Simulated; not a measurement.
```json
{"subject": "Work function of Pb(100): what the settings cost and change", "lattice_ang": [[3.5002, 0.0, 0.0], [0.0, 3.5002, 0.0], [0.0, 0.0, 32.85]], "atoms": [["Pb", 0.0, 0.0, 0.274], ["Pb", 0.5, 0.5, 0.3493], ["Pb", 0.0, 0.0, 0.4247], ["Pb", 0.5, 0.5, 0.5], ["Pb", 0.0, 0.0, 0.5753], ["Pb", 0.5, 0.5, 0.6507], ["Pb", 0.0, 0.0, 0.726]], "method": "plane-wave DFT, PBE, built-in PAW", "program": "unnamed code", "settings_of_one_run": "metal Pb, face 100, setting cutoff 200 eV", "cost": "13 runs, 16 min in all on 2 threads of Arm Neoverse N1, shared host (the runs of this entry)", "notes": "The program’s warnings: cutoff below recommended, vacuum density over bound and xc potential rough in thin density. Against the finest mesh, 18 points along a, the coarser ones are off by -0.24 (2), -0.04 (4) and -0.00 (8) eV. The program marks the value as in doubt in “cutoff 200 eV”. The ladder’s slabs use the tabulated experimental lattice constant (two decimals; a low-temperature value for the alkali metals).", "results": {"work_function_cutoff_200_ev": "3.815 eV", "work_function_cutoff_420_ev": "3.736 eV", "work_function_cutoff_600_ev": "3.735 eV", "work_function_mesh_2x2": "3.505 eV"}}
```

[Logs are printed without paths, hosts, clocks, repeated set-up lines and the standing remarks that a program may print on its own settings, such as how far it seeks lower states.]

[Hosts, paths, dates, database ids (printed as entryN), source tags and the programs' standing remarks are cut or masked in the printed files.]

[Maps of the electrostatic potential energy from the program leave out the sawtooth potential of an applied field or a dipole correction, so their vacuum need not be flat; planar profiles and work functions include it.]
